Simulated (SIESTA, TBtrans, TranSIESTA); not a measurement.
# 11 atomic layers of Ge(001), Ge-terminated, between Pd(100) leads (relaxed at zero bias, lead layers held): electron transport

A study of how the conductance of 11 atomic layers of Ge(001), Ge-terminated, between Pd(100) leads (relaxed at zero bias, lead layers held) changes with the level of theory. The current runs along the third cell vector; the first and last atoms are layers of the leads.

Program: SIESTA 5.4.2, TranSIESTA 5.4.2 and TBtrans 5.4.2. Level of theory: PBE, numerical atomic orbitals (DZP), PseudoDojo norm-conserving files converted to PSML; other levels are named step by step, in the first sound run; inputs show where later runs differ. Results are calculated unless marked as measured.

This is a report of a sequence of runs, with most program output left out.

In doubt: a PseudoDojo file used here is known to give poor structures and forces, which bears on pressures, cells, forces and phonons.

### Step 1. Set-up

The cell holds 37 atoms: 26 Pd and 11 Ge. Cell: a = 3.940 Å, b = 3.940 Å, c = 42.067 Å, α = 90.0°, β = 90.0°, γ = 90.0°. Regions: left electrode layer, 8 atoms (8 Pd); scattering region, 21 atoms (10 Pd and 11 Ge); right electrode layer, 8 atoms (8 Pd). The structure's axis is c.

### Step 2. Relaxation with the leads held

Contact distances set the coupling to the leads, so they are relaxed before any transport step; the lead layers are held so that they stay copies of the electrode cell.

Contents of RELAX.fdf:

```
SystemLabel RELAX
NumberOfAtoms 37
NumberOfSpecies 2
%block ChemicalSpeciesLabel
  1 46 Pd
  2 32 Ge
%endblock ChemicalSpeciesLabel
LatticeConstant 1.0 Ang
%block LatticeVectors
  3.940000 0.000000 0.000000
  0.000000 3.940000 0.000000
  0.000000 0.000000 42.067438
%endblock LatticeVectors
AtomicCoordinatesFormat Ang
%block AtomicCoordinatesAndAtomicSpecies
  0.000000 0.000000 0.985000 1
  1.970000 1.970000 0.985000 1
  1.970000 0.000000 2.955000 1
  0.000000 1.970000 2.955000 1
  0.000000 0.000000 4.925000 1
  1.970000 1.970000 4.925000 1
  1.970000 0.000000 6.895000 1
  0.000000 1.970000 6.895000 1
  0.000000 0.000000 8.865000 1
  1.970000 1.970000 8.865000 1
  1.970000 0.000000 10.835000 1
  0.000000 1.970000 10.835000 1
  0.000000 0.000000 12.637221 2
  1.970000 0.000000 14.119521 2
  1.970000 1.970000 15.601820 2
  0.000000 1.970000 17.084120 2
  0.000000 0.000000 18.566420 2
  1.970000 0.000000 20.048719 2
  1.970000 1.970000 21.531019 2
  0.000000 1.970000 23.013319 2
  0.000000 0.000000 24.495618 2
  1.970000 0.000000 25.977918 2
  1.970000 1.970000 27.460218 2
  1.970000 0.000000 29.262438 1
  0.000000 1.970000 29.262438 1
  0.000000 0.000000 31.232438 1
  1.970000 1.970000 31.232438 1
  1.970000 0.000000 33.202438 1
  0.000000 1.970000 33.202438 1
  0.000000 0.000000 35.172438 1
  1.970000 1.970000 35.172438 1
  1.970000 0.000000 37.142438 1
  0.000000 1.970000 37.142438 1
  0.000000 0.000000 39.112438 1
  1.970000 1.970000 39.112438 1
  1.970000 0.000000 41.082438 1
  0.000000 1.970000 41.082438 1
%endblock AtomicCoordinatesAndAtomicSpecies
XC.Functional GGA
XC.Authors PBE
PAO.BasisSize DZP
PAO.EnergyShift 0.01 Ry
PAO.SplitNorm 0.15
Mesh.Cutoff 250 Ry
ElectronicTemperature 800 K
Spin non-polarized
MaxSCFIterations 70
SCF.MustConverge true
SCF.DM.Tolerance 0.001
SCF.H.Tolerance 0.01 eV
SCF.Mixer.Method Pulay
SCF.Mixer.Weight 0.05
SCF.Mixer.History 10
WriteMullikenPop 1
%block kgrid.MonkhorstPack
  5 0 0 0.0
  0 5 0 0.0
  0 0 1 0.0
%endblock kgrid.MonkhorstPack
Diag.ParallelOverK true
MD.TypeOfRun Broyden
MD.Steps 16
MD.MaxForceTol 0.08 eV/Ang
MD.MaxDispl 0.15 Ang
Geometry.Must.Converge false
WriteForces true
WriteMDXmol true
%block Geometry.Constraints
  atom [1 -- 8]
  atom [30 -- 37]
%endblock Geometry.Constraints
```

Launch:

```
OMP_NUM_THREADS=1 mpirun -n 4 siesta RELAX.fdf > relax.out
```

Run time: 17 min. Hardware: 4 MPI ranks of Arm Neoverse V1, shared host; peak memory 1.5 GiB.

Relaxation path:

```csv
step,energy less that of the first step (eV)
1,0.0000
2,-0.2038
3,-0.4894
4,-0.4928
5,-0.5086
6,-0.5096
```

The atoms that moved most (Å):

```csv
atom,dx,dy,dz,length
Ge23,0.000,0.000,0.186,0.186
Ge13,0.000,0.000,-0.185,0.185
Pd12,0.000,0.000,0.076,0.076
Pd25,0.000,0.000,-0.075,0.075
Ge20,0.000,0.000,-0.022,0.022
Ge16,0.000,0.000,0.022,0.022
Pd9,0.000,0.000,0.019,0.019
Pd27,0.000,0.000,-0.016,0.016
```

Final coordinates:

```cif
data_structure
_symmetry_space_group_name_H-M 'P 1'
_symmetry_Int_Tables_number 1
_cell_length_a 3.9400
_cell_length_b 3.9400
_cell_length_c 42.0674
_cell_angle_alpha 90.000
_cell_angle_beta 90.000
_cell_angle_gamma 90.000
_cell_volume 653.04
loop_
_atom_site_label
_atom_site_type_symbol
_atom_site_fract_x
_atom_site_fract_y
_atom_site_fract_z
_atom_site_occupancy
Pd1 Pd 0.00000 0.00000 0.02341 1
Pd2 Pd 0.50000 0.50000 0.02341 1
Pd3 Pd 0.50000 0.00000 0.07024 1
Pd4 Pd 0.00000 0.50000 0.07024 1
Pd5 Pd 0.00000 0.00000 0.11707 1
Pd6 Pd 0.50000 0.50000 0.11707 1
Pd7 Pd 0.50000 0.00000 0.16390 1
Pd8 Pd 0.00000 0.50000 0.16390 1
Pd9 Pd 0.00000 0.00000 0.21118 1
Pd10 Pd 0.50000 0.50000 0.21063 1
Pd11 Pd 0.50000 0.00000 0.25752 1
Pd12 Pd 0.00000 0.50000 0.25938 1
Ge13 Ge 0.00000 0.00000 0.29600 1
Ge14 Ge 0.50000 0.00000 0.33556 1
Ge15 Ge 0.50000 0.50000 0.37092 1
Ge16 Ge 0.00000 0.50000 0.40664 1
Ge17 Ge 0.00000 0.00000 0.44157 1
Ge18 Ge 0.50000 0.00000 0.47658 1
Ge19 Ge 0.50000 0.50000 0.51160 1
Ge20 Ge 0.00000 0.50000 0.54653 1
Ge21 Ge 0.00000 0.00000 0.58226 1
Ge22 Ge 0.50000 0.00000 0.61763 1
Ge23 Ge 0.50000 0.50000 0.65718 1
Pd24 Pd 0.50000 0.00000 0.69570 1
Pd25 Pd 0.00000 0.50000 0.69383 1
Pd26 Pd 0.00000 0.00000 0.74261 1
Pd27 Pd 0.50000 0.50000 0.74205 1
Pd28 Pd 0.50000 0.00000 0.78913 1
Pd29 Pd 0.00000 0.50000 0.78949 1
Pd30 Pd 0.00000 0.00000 0.83610 1
Pd31 Pd 0.50000 0.50000 0.83610 1
Pd32 Pd 0.50000 0.00000 0.88293 1
Pd33 Pd 0.00000 0.50000 0.88293 1
Pd34 Pd 0.00000 0.00000 0.92976 1
Pd35 Pd 0.50000 0.50000 0.92976 1
Pd36 Pd 0.50000 0.00000 0.97659 1
Pd37 Pd 0.00000 0.50000 0.97659 1
```

This step gave:

| Item | Value |
| --- | --- |
| free energy | -122556.3271 eV |
| Fermi energy | -4.849 eV |
| orbitals | 692 |
| largest force component on a free atom | 0.06316 eV/Å |
| geometry steps | 7 |

The path lists 6 of the run's 7 geometries; the energy of the last one is missing from the table. From the first geometry to the last the energy changes by -0.513 eV.

### Step 3. Bulk run of the lead

This step: PBE, numerical atomic orbitals (DZP), PseudoDojo norm-conserving files converted to PSML; periodic bulk run (SIESTA 5.4.2).

System of this step: principal layer of the lead. It takes space group Fm-3m (No. 225, cubic). Conventional cell: a = 3.940 Å, b = 3.940 Å, c = 3.940 Å, α = 90.00°, β = 90.00°, γ = 90.00°. Nearest to Pd lie 12 Pd at 2.79 Å.

First the electrode alone: a periodic run of one principal layer, saved for the self-energies. Its Fermi level is the reference for all that follows.

Contents of ELEC.fdf:

```
SystemLabel ELEC
NumberOfAtoms 8
NumberOfSpecies 2
%block ChemicalSpeciesLabel
  1 46 Pd
  2 32 Ge
%endblock ChemicalSpeciesLabel
LatticeConstant 1.0 Ang
%block LatticeVectors
  3.940000 0.000000 0.000000
  0.000000 3.940000 0.000000
  0.000000 0.000000 7.880000
%endblock LatticeVectors
AtomicCoordinatesFormat Ang
%block AtomicCoordinatesAndAtomicSpecies
  0.000000 0.000000 0.985000 1
  1.970000 1.970000 0.985000 1
  1.970000 0.000000 2.955000 1
  0.000000 1.970000 2.955000 1
  0.000000 0.000000 4.925000 1
  1.970000 1.970000 4.925000 1
  1.970000 0.000000 6.895000 1
  0.000000 1.970000 6.895000 1
%endblock AtomicCoordinatesAndAtomicSpecies
XC.Functional GGA
XC.Authors PBE
PAO.BasisSize DZP
PAO.EnergyShift 0.01 Ry
PAO.SplitNorm 0.15
Mesh.Cutoff 300 Ry
ElectronicTemperature 300 K
Spin non-polarized
MaxSCFIterations 200
SCF.MustConverge true
SCF.DM.Tolerance 0.0001
SCF.H.Tolerance 0.001 eV
SCF.Mixer.Method Pulay
SCF.Mixer.Weight 0.05
SCF.Mixer.History 10
WriteMullikenPop 1
%block kgrid.MonkhorstPack
  8 0 0 0.0
  0 8 0 0.0
  0 0 12 0.0
%endblock kgrid.MonkhorstPack
Diag.ParallelOverK true
TS.HS.Save true
TS.DE.Save true
```

Launch:

```
OMP_NUM_THREADS=1 mpirun -n 4 siesta ELEC.fdf > dzp.lead.out
```

The job ended after 30 s (4 MPI ranks; peak memory 0.84 GiB).

Numbers from this step:

| Item | Value |
| --- | --- |
| free energy | -29486.8948 eV |
| Fermi energy | -5.536 eV |
| orbitals | 152 |
| largest coupling past the next principal layer | 0 eV |

SIESTA lists orbital radii in bohr. The longest on the lead's atoms, 7.50 bohr, is 3.97 Å, so two such orbitals overlap up to 7.94 Å; the nearest atoms of layers two apart are 10.05 Å apart. The projectors of the pseudopotentials let the Hamiltonian reach a little farther than the overlap.

A principal layer may touch only the next one. The stored Hamiltonian has no element past the next layer.

### Step 4. The junction at zero bias

This step: PBE, numerical atomic orbitals (DZP), PseudoDojo norm-conserving files converted to PSML; open system by non-equilibrium Green functions (TranSIESTA 5.4.2).

System of this step: 11 atomic layers of Ge(001), Ge-terminated, between Pd(100) leads as built, then relaxed. The cell holds 37 atoms: 26 Pd and 11 Ge. Cell: a = 3.940 Å, b = 3.940 Å, c = 42.067 Å, α = 90.0°, β = 90.0°, γ = 90.0°. Regions: left electrode layer, 8 atoms (8 Pd); scattering region, 21 atoms (10 Pd and 11 Ge); right electrode layer, 8 atoms (8 Pd). The structure's axis is c.

The scattering region is made self-consistent with the leads attached; the density comes from a contour in the complex plane, and the charge is free to flow in or out.

Contents of DEV.fdf:

```
SystemLabel DEV
NumberOfAtoms 37
NumberOfSpecies 2
%block ChemicalSpeciesLabel
  1 46 Pd
  2 32 Ge
%endblock ChemicalSpeciesLabel
LatticeConstant 1.0 Ang
%block LatticeVectors
  3.940000 0.000000 0.000000
  0.000000 3.940000 0.000000
  0.000000 0.000000 42.067438
%endblock LatticeVectors
AtomicCoordinatesFormat Ang
%block AtomicCoordinatesAndAtomicSpecies
  0.000000 0.000000 0.985000 1
  1.970000 1.970000 0.985000 1
  1.970000 0.000000 2.955000 1
  0.000000 1.970000 2.955000 1
  0.000000 0.000000 4.925000 1
  1.970000 1.970000 4.925000 1
  1.970000 0.000000 6.895000 1
  0.000000 1.970000 6.895000 1
  0.000000 -0.000000 8.883955 1
  1.970000 1.970000 8.860798 1
  1.970000 0.000000 10.833000 1
  0.000000 1.970000 10.911471 1
  -0.000000 0.000000 12.451842 2
  1.970000 -0.000000 14.116220 2
  1.970000 1.970000 15.603655 2
  -0.000000 1.970000 17.106105 2
  -0.000000 -0.000000 18.575736 2
  1.970000 0.000000 20.048583 2
  1.970000 1.970000 21.521584 2
  0.000000 1.970000 22.991274 2
  -0.000000 0.000000 24.494014 2
  1.970000 0.000000 25.982115 2
  1.970000 1.970000 27.645747 2
  1.970000 0.000000 29.266254 1
  -0.000000 1.970000 29.187688 1
  0.000000 0.000000 31.239906 1
  1.970000 1.970000 31.216229 1
  1.970000 0.000000 33.196864 1
  -0.000000 1.970000 33.211734 1
  0.000000 0.000000 35.172438 1
  1.970000 1.970000 35.172438 1
  1.970000 0.000000 37.142438 1
  0.000000 1.970000 37.142438 1
  0.000000 0.000000 39.112438 1
  1.970000 1.970000 39.112438 1
  1.970000 0.000000 41.082438 1
  0.000000 1.970000 41.082438 1
%endblock AtomicCoordinatesAndAtomicSpecies
XC.Functional GGA
XC.Authors PBE
PAO.BasisSize DZP
PAO.EnergyShift 0.01 Ry
PAO.SplitNorm 0.15
Mesh.Cutoff 300 Ry
ElectronicTemperature 300 K
Spin non-polarized
MaxSCFIterations 200
SCF.MustConverge true
SCF.DM.Tolerance 0.002
SCF.H.Tolerance 0.03 eV
TS.SCF.DM.Tolerance 0.0001
TS.SCF.H.Tolerance 2.205e-04 Ry
SCF.Mixer.Method Pulay
SCF.Mixer.Weight 0.05
SCF.Mixer.History 10
WriteMullikenPop 1
%block kgrid.MonkhorstPack
  8 0 0 0.0
  0 8 0 0.0
  0 0 2 0.0
%endblock kgrid.MonkhorstPack
%block TS.Elecs
  Left
  Right
%endblock TS.Elecs
%block TS.Elec.Left
  HS ELEC.TSHS
  DM-init bulk
  chemical-potential Left
  semi-inf-direction -A3
  electrode-position 1
  bulk true
  Eta 0.0001 eV
  Out-of-core false
  tbt.Out-of-core false
%endblock TS.Elec.Left
%block TS.Elec.Right
  HS ELEC.TSHS
  DM-init bulk
  chemical-potential Right
  semi-inf-direction +A3
  electrode-position end -1
  bulk true
  Eta 0.0001 eV
  Out-of-core false
  tbt.Out-of-core false
%endblock TS.Elec.Right
%block TS.ChemPots
  Left
  Right
%endblock TS.ChemPots
%block TS.ChemPot.Left
  mu V/2
  contour.eq
    begin
      C-Left
      T-Left
    end
%endblock TS.ChemPot.Left
%block TS.Contour.C-Left
  part circle
  from -110.0 eV + V/2 to -10 kT + V/2
  points 40
  method g-legendre
%endblock TS.Contour.C-Left
%block TS.Contour.T-Left
  part tail
  from prev to inf
  points 10
  method g-fermi
%endblock TS.Contour.T-Left
%block TS.ChemPot.Right
  mu -V/2
  contour.eq
    begin
      C-Right
      T-Right
    end
%endblock TS.ChemPot.Right
%block TS.Contour.C-Right
  part circle
  from -110.0 eV - V/2 to -10 kT - V/2
  points 40
  method g-legendre
%endblock TS.Contour.C-Right
%block TS.Contour.T-Right
  part tail
  from prev to inf
  points 10
  method g-fermi
%endblock TS.Contour.T-Right
TS.Elecs.Neglect.Principal true
TS.Contours.Eq.Pole 2.5 eV
%block TS.Contours.nEq
  neq
%endblock TS.Contours.nEq
%block TS.Contour.nEq.neq
  part line
  from -|V|/2 - 5 kT to |V|/2 + 5 kT
  delta 0.02 eV
  method mid-rule
%endblock TS.Contour.nEq.neq
Diag.ParallelOverK true
SaveElectrostaticPotential true
DM.UseSaveDM true
SolutionMethod transiesta
TS.Voltage 0 eV
TS.SCF.dQ.Converge false
TS.Contours.nEq.Eta 0.005 eV
```

Launch:

```
OMP_NUM_THREADS=1 mpirun -n 4 siesta DEV.fdf > dzp.scf0.out
```

The job ended after 33 min (4 MPI ranks; peak memory 1.7 GiB).

The run finished; it serves as a test, and its numbers are not taken as the result.

The cycle met its tolerances with 335 electrons missing, so this case is not a sound solution and its transmission is not used. The charge balance is the check that shows it.

### Step 5. The junction at zero bias, case periodic cell

This step: PBE, numerical atomic orbitals (DZP), PseudoDojo norm-conserving files converted to PSML; periodic run of the junction (SIESTA 5.4.2).

Changed here: periodic cell. A periodic run needs no contour and no self-energies in its cycle; at zero bias it agrees with the open one where the leads screen well.

DEV.fdf, as its differences from that of step 4:

```diff
@@ -63,6 +63,4 @@
 SCF.MustConverge true
-SCF.DM.Tolerance 0.002
-SCF.H.Tolerance 0.03 eV
-TS.SCF.DM.Tolerance 0.0001
-TS.SCF.H.Tolerance 2.205e-04 Ry
+SCF.DM.Tolerance 0.0001
+SCF.H.Tolerance 0.001 eV
 SCF.Mixer.Method Pulay
@@ -160,5 +158,3 @@
 DM.UseSaveDM true
-SolutionMethod transiesta
-TS.Voltage 0 eV
-TS.SCF.dQ.Converge false
-TS.Contours.nEq.Eta 0.005 eV
+SolutionMethod diagon
+TS.HS.Save true
```

Launch:

```
OMP_NUM_THREADS=1 mpirun -n 4 siesta DEV.fdf > periodic.scf0.out
```

Wall time 16 min (4 MPI ranks); peak memory 1.7 GiB.

Counted from each run's Fermi level, the end layer's on-site energies lie 0.011 eV from those of the bulk electrode, a small step on average.

[end of part 1 of 3]

[Logs are printed without paths, hosts, clocks, repeated set-up lines and the standing remarks that a program may print on its own settings, such as how far it seeks lower states.]

[Hosts, paths, dates, database ids (printed as entryN), source tags and the programs' standing remarks are cut or masked in the printed files.]
